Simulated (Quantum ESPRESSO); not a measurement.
# 1T-ZrS2, 2 layers, AA stacking, stepped through the field along the normal, part 3 of 4

Aim: how the results for 1T-ZrS2, 2 layers, AA stacking change with the field along the normal.

Quantum ESPRESSO 7.5; plane-wave DFT, PBE, GBRV ultrasoft pseudopotentials.

So far. Step 2 (Variable-cell relaxation of the reference):  The last row is no step: it is a fresh SCF in the final cell with a new plane-wave basis, +0 meV from the row before.

### 5. Band structure, 0 V/Å

Bands along a path place the edges.

m0.bands.in reads:

```
&control
  prefix = 'm0.bands'
  outdir = './out'
  pseudo_dir = './pseudo'
  calculation = 'bands'
  tefield = .true.
  dipfield = .true.
/
&system
  ibrav = 0
  nat = 6
  ntyp = 2
  ecutwfc = 40
  ecutrho = 200
  occupations = 'smearing'
  smearing = 'fd'
  degauss = 0.002
  edir = 3
  emaxpos = 0.97
  eopreg = 0.04
  eamp = 0.0
  nbnd = 30
/
&electrons
  conv_thr = 1e-07
  mixing_beta = 0.4
  electron_maxstep = 120
  mixing_mode = 'local-TF'
/
ATOMIC_SPECIES
  S   32.0600  s_pbe_v1.4.uspp.F.UPF
  Zr  91.2240  zr_pbe_v1.uspp.F.UPF
CELL_PARAMETERS angstrom
  3.64344087900000 0.00000000000000 0.00000000000000
  -1.82172044000000 3.15531235900000 0.00000000000000
  0.00000000000000 0.00000000000000 26.50160826000000
ATOMIC_POSITIONS crystal
  S   0.666666666700 0.333333333300 0.336129368100
  Zr  0.000000000000 0.000000000000 0.391224211600
  S   0.333333333300 0.666666666700 0.446208298700
  S   0.666666666700 0.333333333300 0.553791701300
  Zr  0.000000000000 0.000000000000 0.608775788400
  S   0.333333333300 0.666666666700 0.663870631900
K_POINTS crystal_b
4
  0.0000000000 0.0000000000 0.0000000000 10
  0.5000000000 0.0000000000 0.0000000000 10
  0.3333333333 0.3333333333 0.0000000000 10
  0.0000000000 0.0000000000 0.0000000000 1
```

Started as:

```console
> cp -r out/m0.scf.save out/m0.bands.save
> cp out/m0.scf.xml out/m0.bands.xml
> OMP_NUM_THREADS=1 mpirun -n 4 pw.x -nk 4 -in m0.bands.in > m0.bands.out
```

Output:

```text
[banner, memory and clock lines left out]
Program PWSCF v.7.5 starts

          URL

     Presently no symmetry can be used with electric field

     Atomic positions and unit cell read from directory:
     ./out/m0.bands.save/

     G-vector sticks info

     bravais-lattice index     =            0
     lattice parameter (alat)  =       6.8851  a.u.
     unit-cell volume          =    2055.9991 (a.u.)^3
     number of atoms/cell      =            6
     number of atomic types    =            2
     number of electrons       =        48.00
     number of Kohn-Sham states=           30
     kinetic-energy cutoff     =      40.0000  Ry
     charge density cutoff     =     200.0000  Ry
     Exchange-correlation= SLA  PW   PBE  PBE
                           (   1   4   3   4   0   0   0)

     celldm(1)=   6.885105  celldm(2)=   0.000000  celldm(3)=   0.000000
     celldm(4)=   0.000000  celldm(5)=   0.000000  celldm(6)=   0.000000

     crystal axes: (cart. coord. in units of alat)
               a(1) = (   1.000000   0.000000   0.000000 )
               a(2) = (  -0.500000   0.866025   0.000000 )
               a(3) = (   0.000000   0.000000   7.273786 )

     reciprocal axes: (cart. coord. in units 2 pi/alat)
               b(1) = (  1.000000  0.577350 -0.000000 )
               b(2) = (  0.000000  1.154701  0.000000 )
               b(3) = (  0.000000 -0.000000  0.137480 )

     PseudoPot. # 1 for S  read from file:
     ./pseudo/s_pbe_v1.4.uspp.F.UPF
     Pseudo is Ultrasoft + core correction, Zval =  6.0
     Generated by new atomic code, or converted to UPF format
     Using radial grid of  907 points,  6 beta functions with:
                l(1) =   0
                l(2) =   0
                l(3) =   1
                l(4) =   1
                l(5) =   2
                l(6) =   2
     Q(r) pseudized with  8 coefficients,  rinner =    1.300   1.300   1.300
                                                       1.300   1.300

     PseudoPot. # 2 for Zr read from file:
     ./pseudo/zr_pbe_v1.uspp.F.UPF
     Pseudo is Ultrasoft + core correction, Zval = 12.0
     Generated by new atomic code, or converted to UPF format
     Using radial grid of  887 points,  6 beta functions with:
                l(1) =   0
                l(2) =   0
                l(3) =   1
                l(4) =   1
                l(5) =   2
                l(6) =   2
     Q(r) pseudized with  6 coefficients,  rinner =    1.200   1.200   1.200
                                                       1.200   1.200

     atomic species   valence    mass     pseudopotential
     S                 6.00    32.06000     S ( 1.00)
     Zr               12.00    91.22400     Zr( 1.00)

     No symmetry found

   Cartesian axes

     site n.     atom                  positions (alat units)
         1        S      tau(   1) = (   0.5000000   0.2886751   2.4449330  )
         2        Zr     tau(   2) = (   0.0000000   0.0000000   2.8456811  )
         3        S      tau(   3) = (  -0.0000000   0.5773503   3.2456236  )
         4        S      tau(   4) = (   0.5000000   0.2886751   4.0281622  )
         5        Zr     tau(   5) = (   0.0000000   0.0000000   4.4281046  )
         6        S      tau(   6) = (  -0.0000000   0.5773503   4.8288527  )

     number of k points=    31  Fermi-Dirac smearing, width (Ry)=  0.0020
                       cart. coord. in units 2pi/alat
        k(    1) = (   0.0000000   0.0000000   0.0000000), wk =   0.0645161
        k(    2) = (   0.0500000   0.0288675   0.0000000), wk =   0.0645161
        k(    3) = (   0.1000000   0.0577350   0.0000000), wk =   0.0645161
        k(    4) = (   0.1500000   0.0866025   0.0000000), wk =   0.0645161
        k(    5) = (   0.2000000   0.1154701   0.0000000), wk =   0.0645161
        k(    6) = (   0.2500000   0.1443376   0.0000000), wk =   0.0645161
        k(    7) = (   0.3000000   0.1732051   0.0000000), wk =   0.0645161
        k(    8) = (   0.3500000   0.2020726   0.0000000), wk =   0.0645161
        k(    9) = (   0.4000000   0.2309401   0.0000000), wk =   0.0645161
        k(   10) = (   0.4500000   0.2598076   0.0000000), wk =   0.0645161
        k(   11) = (   0.5000000   0.2886751   0.0000000), wk =   0.0645161
        k(   12) = (   0.4833333   0.3175426   0.0000000), wk =   0.0645161
        k(   13) = (   0.4666667   0.3464102   0.0000000), wk =   0.0645161
        k(   14) = (   0.4500000   0.3752777   0.0000000), wk =   0.0645161
        k(   15) = (   0.4333333   0.4041452   0.0000000), wk =   0.0645161
        k(   16) = (   0.4166667   0.4330127   0.0000000), wk =   0.0645161
        k(   17) = (   0.4000000   0.4618802   0.0000000), wk =   0.0645161
        k(   18) = (   0.3833333   0.4907477   0.0000000), wk =   0.0645161
        k(   19) = (   0.3666667   0.5196152   0.0000000), wk =   0.0645161
        k(   20) = (   0.3500000   0.5484828   0.0000000), wk =   0.0645161
        k(   21) = (   0.3333333   0.5773503   0.0000000), wk =   0.0645161
        k(   22) = (   0.3000000   0.5196152   0.0000000), wk =   0.0645161
        k(   23) = (   0.2666667   0.4618802   0.0000000), wk =   0.0645161
        k(   24) = (   0.2333333   0.4041452   0.0000000), wk =   0.0645161
        k(   25) = (   0.2000000   0.3464102   0.0000000), wk =   0.0645161
        k(   26) = (   0.1666667   0.2886751   0.0000000), wk =   0.0645161
        k(   27) = (   0.1333333   0.2309401   0.0000000), wk =   0.0645161
        k(   28) = (   0.1000000   0.1732051   0.0000000), wk =   0.0645161
        k(   29) = (   0.0666667   0.1154701   0.0000000), wk =   0.0645161
        k(   30) = (   0.0333333   0.0577350   0.0000000), wk =   0.0645161
        k(   31) = (   0.0000000   0.0000000   0.0000000), wk =   0.0645161

     Dense  grid:    98217 G-vectors     FFT dimensions: (  32,  32, 225)

     Smooth grid:    70077 G-vectors     FFT dimensions: (  27,  27, 216)

     The potential is recalculated from file :
     ./out/m0.bands.save/charge-density

     negative rho (up, down):  1.287E-01 0.000E+00

     Adding external electric field

     Computed dipole along edir(3) :
        Dipole                0.0000 Ry au,          0.0001 Debye
        Dipole field          0.0000 Ry au,

        Potential amp.       -0.0000 Ry
        Total length         48.0776 bohr

     Starting wfcs are   42 randomized atomic wfcs

     Band Structure Calculation
     Davidson diagonalization with overlap

     ethr =  2.08E-10,  avg # of iterations = 35.5

     End of band structure calculation

          k = 0.0000 0.0000 0.0000 (  8651 PWs)   bands (ev):

   -49.2651 -49.2648 -27.3362 -27.3357 -27.1761 -27.1761 -27.1758 -27.1758
[...]
0.7963   0.8796   2.7947   2.8397   3.0531   3.2019

          k = 0.4000 0.2309 0.0000 (  8826 PWs)   bands (ev):

   -49.2463 -49.2460 -27.4294 -27.4291 -27.2787 -27.2784 -27.2312 -27.2309
   -12.1124 -12.0109 -11.6593 -11.5655  -4.5518  -4.4251  -3.6609  -3.2467
    -2.8714  -2.7686  -2.7662  -2.4762  -1.8025  -1.4632  -1.3027  -1.2311
     0.7109   0.8031   2.9229   2.9533   3.2074   3.2916

          k = 0.4500 0.2598 0.0000 (  8804 PWs)   bands (ev):

   -49.2448 -49.2445 -27.4486 -27.4483 -27.2743 -27.2739 -27.2355 -27.2352
   -12.0906 -12.0135 -11.5686 -11.4917  -4.7241  -4.6389  -3.5431  -3.1438
    -2.8967  -2.7900  -2.7143  -2.5628  -1.8921  -1.4507  -1.2938  -1.2819
     0.6546   0.7522   3.0100   3.0243   3.3254   3.3533

          k = 0.5000 0.2887 0.0000 (  8786 PWs)   bands (ev):

   -49.2443 -49.2440 -27.4552 -27.4549 -27.2727 -27.2723 -27.2370 -27.2367
   -12.0845 -12.0170 -11.5331 -11.4646  -4.7843  -4.7159  -3.4686  -3.1024
    -2.9064  -2.7985  -2.7327  -2.6167  -1.9041  -1.4449  -1.3029  -1.2730
     0.6343   0.7340   3.0420   3.0483   3.3716   3.3758

          k = 0.4833 0.3175 0.0000 (  8808 PWs)   bands (ev):

   -49.2442 -49.2439 -27.4542 -27.4538 -27.2726 -27.2722 -27.2390 -27.2387
   -12.0788 -12.0117 -11.5353 -11.4678  -4.7708  -4.7037  -3.4800  -3.1394
    -2.8969  -2.7733  -2.7249  -2.6099  -1.8948  -1.5042  -1.3275  -1.3093
     0.6774   0.7820   3.0355   3.0409   3.3568   3.3612

          k = 0.4667 0.3464 0.0000 (  8800 PWs)   bands (ev):

   -49.2441 -49.2438 -27.4511 -27.4508 -27.2721 -27.2717 -27.2448 -27.2445
   -12.0621 -11.9961 -11.5418 -11.4773  -4.7305  -4.6674  -3.5112  -3.2229
    -2.8698  -2.7235  -2.7028  -2.5904  -1.8697  -1.6635  -1.4751  -1.3314
     0.7930   0.9102   3.0186   3.0213   3.3130   3.3186

          k = 0.4500 0.3753 0.0000 (  8813 PWs)   bands (ev):

   -49.2438 -49.2435 -27.4461 -27.4458 -27.2714 -27.2710 -27.2543 -27.2540
   -12.0351 -11.9711 -11.5523 -11.4927  -4.6644  -4.6077  -3.5552  -3.3206
    -2.8294  -2.6768  -2.6693  -2.5613  -1.8864  -1.8371  -1.6797  -1.3729
     0.9536   1.0858   2.9956   2.9970   3.2422   3.2514

          k = 0.4333 0.4041 0.0000 (  8787 PWs)   bands (ev):

   -49.2435 -49.2432 -27.4392 -27.4389 -27.2705 -27.2701 -27.2669 -27.2666
   -11.9990 -11.9380 -11.5665 -11.5136  -4.5740  -4.5260  -3.6047  -3.4169
    -2.7821  -2.6473  -2.6292  -2.5268  -2.1368  -1.9158  -1.7952  -1.4365
     1.1370   1.2803   2.9709   2.9738   3.1479   3.1653

          k = 0.4167 0.4330 0.0000 (  8789 PWs)   bands (ev):

   -49.2431 -49.2428 -27.4306 -27.4303 -27.2820 -27.2817 -27.2694 -27.2691
   -11.9559 -11.8988 -11.5838 -11.5392  -4.4615  -4.4242  -3.6534  -3.5037
    -2.7513  -2.6604  -2.5915  -2.4881  -2.3653  -2.1171  -1.7747  -1.5235
     1.3299   1.4739   2.9464   2.9498   3.0379   3.0694

          k = 0.4000 0.4619 0.0000 (  8797 PWs)   bands (ev):

   -49.2427 -49.2424 -27.4204 -27.4201 -27.2990 -27.2987 -27.2684 -27.2680
   -11.9078 -11.8560 -11.6036 -11.5687  -4.3300  -4.3047  -3.6968  -3.5760
    -2.8422  -2.7633  -2.5575  -2.4547  -2.4447  -2.2365  -1.7687  -1.6327
     1.5249   1.6533   2.8950   2.9062   2.9572   2.9771

          k = 0.3833 0.4907 0.0000 (  8787 PWs)   bands (ev):

   -49.2423 -49.2420 -27.4089 -27.4086 -27.3169 -27.3166 -27.2673 -27.2670
   -11.8578 -11.8128 -11.6247 -11.6009  -4.1841  -4.1706  -3.7318  -3.6306
    -3.0606  -2.9508  -2.4919  -2.4279  -2.4011  -2.2632  -1.7810  -1.7604
     1.7156   1.8066   2.7780   2.8497   2.9008   2.9402

          k = 0.3667 0.5196 0.0000 (  8791 PWs)   bands (ev):

   -49.2420 -49.2417 -27.3961 -27.3958 -27.3349 -27.3346 -27.2665 -27.2661
   -11.8093 -11.7730 -11.6458 -11.6336  -4.0321  -4.0264  -3.7559  -3.6644
    -3.2928  -3.1622  -2.4123  -2.3775  -2.3645  -2.2445  -1.9005  -1.8072
     1.8902   1.9207   2.6723   2.7987   2.8347   2.9228

          k = 0.3500 0.5485 0.0000 (  8787 PWs)   bands (ev):

   -49.2418 -49.2415 -27.3824 -27.3821 -27.3522 -27.3519 -27.2659 -27.2655
   -11.7673 -11.7437 -11.6643 -11.6624  -3.8948  -3.8853  -3.7612  -3.6716
    -3.5041  -3.3508  -2.3612  -2.3414  -2.2932  -2.2120  -2.0455  -1.8357
     1.9852   2.0204   2.6166   2.7374   2.8119   2.8928

          k = 0.3333 0.5774 0.0000 (  8811 PWs)   bands (ev):

   -49.2417 -49.2414 -27.3682 -27.3679 -27.3677 -27.3674 -27.2656 -27.2653
   -11.7408 -11.7406 -11.6737 -11.6734  -3.8284  -3.8283  -3.6975  -3.6573
    -3.6570  -3.4449  -2.3390  -2.3389  -2.1908  -2.1829  -2.1828  -1.8491
     2.0032   2.0657   2.6542   2.6542   2.8473   2.8473

          k = 0.3000 0.5196 0.0000 (  8793 PWs)   bands (ev):

   -49.2421 -49.2418 -27.3919 -27.3916 -27.3379 -27.3376 -27.2667 -27.2663
   -11.7966 -11.7490 -11.6686 -11.6589  -3.9786  -3.9586  -3.7769  -3.6514
    -3.3687  -3.2077  -2.4336  -2.4060  -2.3534  -2.1618  -1.9501  -1.7860
     1.9649   1.9849   2.4781   2.7179   2.9132   2.9774

          k = 0.2667 0.4619 0.0000 (  8797 PWs)   bands (ev):

   -49.2433 -49.2430 -27.4021 -27.4018 -27.3079 -27.3076 -27.2698 -27.2695
   -11.8631 -11.7700 -11.7080 -11.6808  -4.0663  -4.0611  -3.7966  -3.5940
    -3.0903  -2.9009  -2.5653  -2.4896  -2.4563  -2.2007  -1.6901  -1.6267
     1.8819   1.8928   2.3102   2.5623   3.1045   3.1337

          k = 0.2333 0.4041 0.0000 (  8815 PWs)   bands (ev):

   -49.2455 -49.2452 -27.3960 -27.3957 -27.2840 -27.2837 -27.2711 -27.2707
   -11.9459 -11.7865 -11.7859 -11.7612  -4.0160  -3.9959  -3.8211  -3.5600
    -2.9599  -2.6994  -2.6446  -2.4735  -2.4501  -2.2679  -1.4219  -1.4089
     1.7659   1.8262   2.1526   2.3998   3.2225   3.2249

          k = 0.2000 0.3464 0.0000 (  8793 PWs)   bands (ev):

   -49.2485 -49.2482 -27.3740 -27.3737 -27.2875 -27.2871 -27.2501 -27.2498
   -12.0893 -11.9269 -11.8448 -11.7631  -3.9745  -3.8188  -3.6550  -3.5642
    -3.1314  -2.7267  -2.5826  -2.3466  -2.2657  -2.2160  -1.1750  -1.1545
     1.6621   1.7654   2.0074   2.2310   3.2548   3.2633

          k = 0.1667 0.2887 0.0000 (  8777 PWs)   bands (ev):

   -49.2521 -49.2518 -27.3387 -27.3384 -27.2976 -27.2972 -27.2277 -27.2274
   -12.2888 -12.1203 -11.8677 -11.7386  -4.0137  -3.6451  -3.4612  -3.4572
    -3.2316  -2.8871  -2.4953  -2.2643  -1.9774  -1.9508  -0.9988  -0.8952
     1.6125   1.7178   1.8876   2.0545   3.1120   3.2086

          k = 0.1333 0.2309 0.0000 (  8735 PWs)   bands (ev):

   -49.2559 -49.2556 -27.3088 -27.3084 -27.2954 -27.2950 -27.2090 -27.2087
   -12.5036 -12.3276 -11.8718 -11.7048  -4.0811  -3.6452  -3.5935  -3.2749
    -2.9642  -2.9606  -2.2976  -2.1425  -1.6220  -1.5823  -0.9506  -0.6831
     1.6099   1.6862   1.7835   1.8769   2.8294   3.0329

          k = 0.1000 0.1732 0.0000 (  8715 PWs)   bands (ev):

   -49.2595 -49.2592 -27.3195 -27.3191 -27.2506 -27.2503 -27.1945 -27.1942
   -12.7023 -12.5209 -11.8674 -11.6689  -4.2377  -3.6971  -3.5527  -3.2677
    -2.9234  -2.9227  -1.8098  -1.7893  -1.2470  -1.1804  -1.0492  -0.5743
     1.6094   1.6426   1.6492   1.6946   2.5298   2.7925

          k = 0.0667 0.1155 0.0000 (  8693 PWs)   bands (ev):

   -49.2625 -49.2622 -27.3284 -27.3279 -27.2118 -27.2115 -27.1843 -27.1840
   -12.8612 -12.6767 -11.8607 -11.6377  -4.4111  -3.8017  -3.3684  -3.2013
    -2.9808  -2.9600  -1.3461  -1.2589  -1.1656  -0.8591  -0.7987  -0.5834
     1.4751   1.5053   1.5445   1.5501   2.2802   2.5564

          k = 0.0333 0.0577 0.0000 (  8675 PWs)   bands (ev):

   -49.2644 -49.2641 -27.3342 -27.3336 -27.1855 -27.1852 -27.1782 -27.1779
   -12.9634 -12.7776 -11.8553 -11.6168  -4.5316  -3.8921  -3.1451  -3.1041
    -3.0366  -3.0097  -1.5913  -0.7768  -0.6494  -0.6340  -0.5775  -0.5013
     1.3212   1.3457   1.3745   1.3953   2.1350   2.3799

          k = 0.0000 0.0000 0.0000 (  8651 PWs)   bands (ev):

   -49.2651 -49.2648 -27.3362 -27.3357 -27.1761 -27.1761 -27.1758 -27.1758
   -12.9986 -12.8124 -11.8533 -11.6094  -4.5739  -3.9259  -3.0584  -3.0584
    -3.0304  -3.0304  -1.7244  -0.7306  -0.4825  -0.4825  -0.3906  -0.3906
     1.2593   1.2593   1.2828   1.2828   2.0940   2.3166

     XML data file, pseudopotentials, collected wavefunctions

                                        0.00s GPU  (     296 calls)
```

Wall time 43 s (4 MPI ranks of Arm Neoverse V1, shared host); peak memory 0.46 GiB.

Numbers from this step:

```
valence top, on the run's zero       : -0.3906 eV
conduction bottom, on the run's zero : 0.6343 eV
```

Band numbers count within the set of bands kept for display. The electronic bands at the labelled points (eV, zero at the highest filled level of the SCF mesh; v1 is the highest filled band, c1 the lowest empty one):

```csv
point,v4,v3,v2,v1,c1,c2,c3,c4
Γ,-0.09,-0.09,0.00,0.00,1.65,1.65,1.67,1.67
halfway,-0.96,-0.83,-0.69,-0.34,1.44,1.48,2.82,2.86
M,-1.51,-1.05,-0.91,-0.88,1.02,1.12,3.43,3.44
halfway,-1.97,-1.73,-1.38,-1.13,1.72,1.86,3.34,3.34
K,-1.80,-1.79,-1.79,-1.46,2.39,2.46,3.04,3.04
halfway,-1.59,-1.56,-0.61,-0.50,2.00,2.11,2.28,2.45
Γ,-0.09,-0.09,0.00,0.00,1.65,1.65,1.67,1.67
```

Along this path the valence top lies at Γ and the conduction bottom at M.

### 6. Ground state, 0.05 V/Å

m1.scf.in reads:

```
&control
  prefix = 'm1.scf'
  outdir = './out'
  pseudo_dir = './pseudo'
  calculation = 'scf'
  tprnfor = .true.
  tefield = .true.
  dipfield = .true.
/
&system
  ibrav = 0
  nat = 6
  ntyp = 2
  ecutwfc = 40
  ecutrho = 200
  occupations = 'smearing'
  smearing = 'fd'
  degauss = 0.002
  edir = 3
  emaxpos = 0.97
  eopreg = 0.04
  eamp = 0.00097235
  nbnd = 30
/
&electrons
  conv_thr = 1e-09
  mixing_beta = 0.4
  electron_maxstep = 120
  mixing_mode = 'plain'
  startingpot = 'file'
/
ATOMIC_SPECIES
  S   32.0600  s_pbe_v1.4.uspp.F.UPF
  Zr  91.2240  zr_pbe_v1.uspp.F.UPF
CELL_PARAMETERS angstrom
  3.64344087900000 0.00000000000000 0.00000000000000
  -1.82172044000000 3.15531235900000 0.00000000000000
  0.00000000000000 0.00000000000000 26.50160826000000
ATOMIC_POSITIONS crystal
  S   0.666666666700 0.333333333300 0.336129368100
  Zr  0.000000000000 0.000000000000 0.391224211600
  S   0.333333333300 0.666666666700 0.446208298700
  S   0.666666666700 0.333333333300 0.553791701300
  Zr  0.000000000000 0.000000000000 0.608775788400
  S   0.333333333300 0.666666666700 0.663870631900
K_POINTS automatic
  12 12 1 0 0 0
```

Started as:

```console
> cp -r out/m0.scf.save out/m1.scf.save
> OMP_NUM_THREADS=1 mpirun -n 4 pw.x -nk 4 -in m1.scf.in > m1.scf.out
```

Output:

```text
[banner, memory and clock lines left out]
Program PWSCF v.7.5 starts
[...]
number of electrons       =        48.00
     number of Kohn-Sham states=           30
     kinetic-energy cutoff     =      40.0000  Ry
     charge density cutoff     =     200.0000  Ry
[...]
number of k points=    74  Fermi-Dirac smearing, width (Ry)=  0.0020
[...]
Dense  grid:    98217 G-vectors     FFT dimensions: (  32,  32, 225)
[...]
The initial density is read from file :
[...]
negative rho (up, down):  1.287E-01 0.000E+00
[...]
Starting wfcs are   42 randomized atomic wfcs
[...]
negative rho (up, down):  1.287E-01 0.000E+00
[...]
estimated scf accuracy    <       0.00410699 Ry
[...]
negative rho (up, down):  1.287E-01 0.000E+00
[...]
estimated scf accuracy    <       0.03118665 Ry
[...]
negative rho (up, down):  1.287E-01 0.000E+00
[...]
estimated scf accuracy    <       0.00013773 Ry
[...]
negative rho (up, down):  1.287E-01 0.000E+00
[...]
estimated scf accuracy    <       0.00001068 Ry
[...]
negative rho (up, down):  1.287E-01 0.000E+00
[...]
estimated scf accuracy    <       0.00000178 Ry
[...]
negative rho (up, down):  1.287E-01 0.000E+00
[...]
estimated scf accuracy    <       0.00000233 Ry
[...]
negative rho (up, down):  1.287E-01 0.000E+00
[...]
estimated scf accuracy    <       0.00000192 Ry
[...]
negative rho (up, down):  1.287E-01 0.000E+00
[...]
estimated scf accuracy    <       0.00000028 Ry
[...]
negative rho (up, down):  1.287E-01 0.000E+00
[...]
estimated scf accuracy    <       0.00000001 Ry
[...]
negative rho (up, down):  1.287E-01 0.000E+00
[...]
estimated scf accuracy    <       0.00000001 Ry
[...]
negative rho (up, down):  1.287E-01 0.000E+00
[...]
Computed dipole along edir(3) :
        Dipole                0.0575 Ry au,          0.1460 Debye
        Dipole field          0.0004 Ry au,
        E field amplitude [Ha a.u.]:  9.7235E-04
        Potential amp.        0.0597 Ry
        Total length         48.0776 bohr
[...]
the Fermi energy is     0.1236 ev
!    total energy              =    -295.38307065 Ry
     estimated scf accuracy    <          2.8E-10 Ry
     smearing contrib. (-TS)   =      -0.00000000 Ry
     internal energy E=F+TS    =    -295.38307065 Ry
[...]
one-electron contribution =   -2162.99002644 Ry
     hartree contribution      =    1085.00322466 Ry
     xc contribution           =     -69.39495720 Ry
     ewald contribution        =     851.99877988 Ry
     electric field correction =      -0.00009155 Ry
     convergence has been achieved in  11 iterations
     negative rho (up, down):  1.287E-01 0.000E+00
[...]
Total force =     0.006755     Total SCF correction =     0.000072
[...]
```

It took 2.4 min on 4 MPI ranks; peak memory 0.9 GiB.

This step gave:

```
free energy                          : -4018.8914 eV
Fermi energy                         : 0.1236 eV
dipole along the normal              : 0.03040 e·Å
valence top, on the run's zero       : -0.3763 eV
conduction bottom, on the run's zero : 0.6373 eV
gap by band count                    : 1.014 eV
```

(Part 3 of 4 ends here.)

[Logs are printed without paths, hosts, clocks, repeated set-up lines and the standing remarks that a program may print on its own settings, such as how far it seeks lower states.]

[Hosts, paths, dates, database ids (printed as entryN), source tags and the programs' standing remarks are cut or masked in the printed files.]

[Maps of the electrostatic potential energy from the unnamed code leave out the sawtooth potential of an applied field or a dipole correction, so their vacuum need not be flat; planar profiles and work functions include it.]
